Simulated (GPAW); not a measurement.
Records of electronic-structure calculations.

**O vacancy in NiO2 monolayer: the Ni K absorption edge**

The cell holds 20 atoms: 7 Ni and 13 O. Cell: a = 7.514 Å, b = 7.514 Å, c = 11.500 Å, α = 90.0°, β = 90.0°, γ = 120.0°. It derives from NiO2. O vacancy, neutral, in a 21-site supercell of NiO2 monolayer, atoms relaxed. Vacuum lies along c.

- method: X-ray absorption from dipole matrix elements to empty bands, plane-wave PAW PBE (and 2 further levels or steps)
- program: GPAW 26.7.0
- settings of one run: absorber element Ni, edge K, core hole XCH, cutoff 450 eV, 3×3×1 k-mesh, smearing width 0.04 eV, collinear spin, charge keyword -1 e, hole distance 7.514 Å, k mesh spectrum 3×3×1, empty bands 193, core width tabulated 1.44 eV, starting moments on Ni, summing to 0.9 μB
- cost: 5 runs, 52 min in all on 4 MPI ranks of Arm Neoverse V2, shared host (the runs of this entry)
- notes: The mesh is coarse (0.32 Å⁻¹ between points), so small maxima may be mesh ripples.
- absorber and edge: Ni K, atom 2 of the ground-state input (counted from 1)
- surroundings: 3 O at 1.89 Å and 3 O at 1.91 Å (distorted octahedral)
- highest intensity below 24 eV: 18.8 eV above the zero, height 3.12
- photon energy of the zero (spin-polarised hole, raw): 8330.8 eV (uncertain by a few eV)

The Ni K edge of atom 2, with 3 O at 1.89 Å and 3 O at 1.91 Å (distorted octahedral), has its highest intensity of the first 24 eV at 18.8 eV above the zero, near 8350 eV in photon energy (uncertain by a few eV), 3.1 times the mean level of the first 20 eV (Gaussian full width 1.44 eV up to 4 eV, rising linearly to 3.5 eV at 25 eV). At the Ni K edge of atom 2 polarisation matters most near 19.3 eV, where the curves differ by 2.3 on this scale.

[Hosts, paths, dates, database ids (printed as entryN), source tags and the programs' standing remarks are cut or masked in the printed files.]

[Lists of maxima count a maximum above −3 eV only where it reaches 4 % of the highest in the window and stands out from its surroundings by 2 % of it (1.5 % where it reaches 55 %); shoulders and weaker maxima are passed over, and of the rest the first, up to two pre-edge ones and the few strongest are named.]
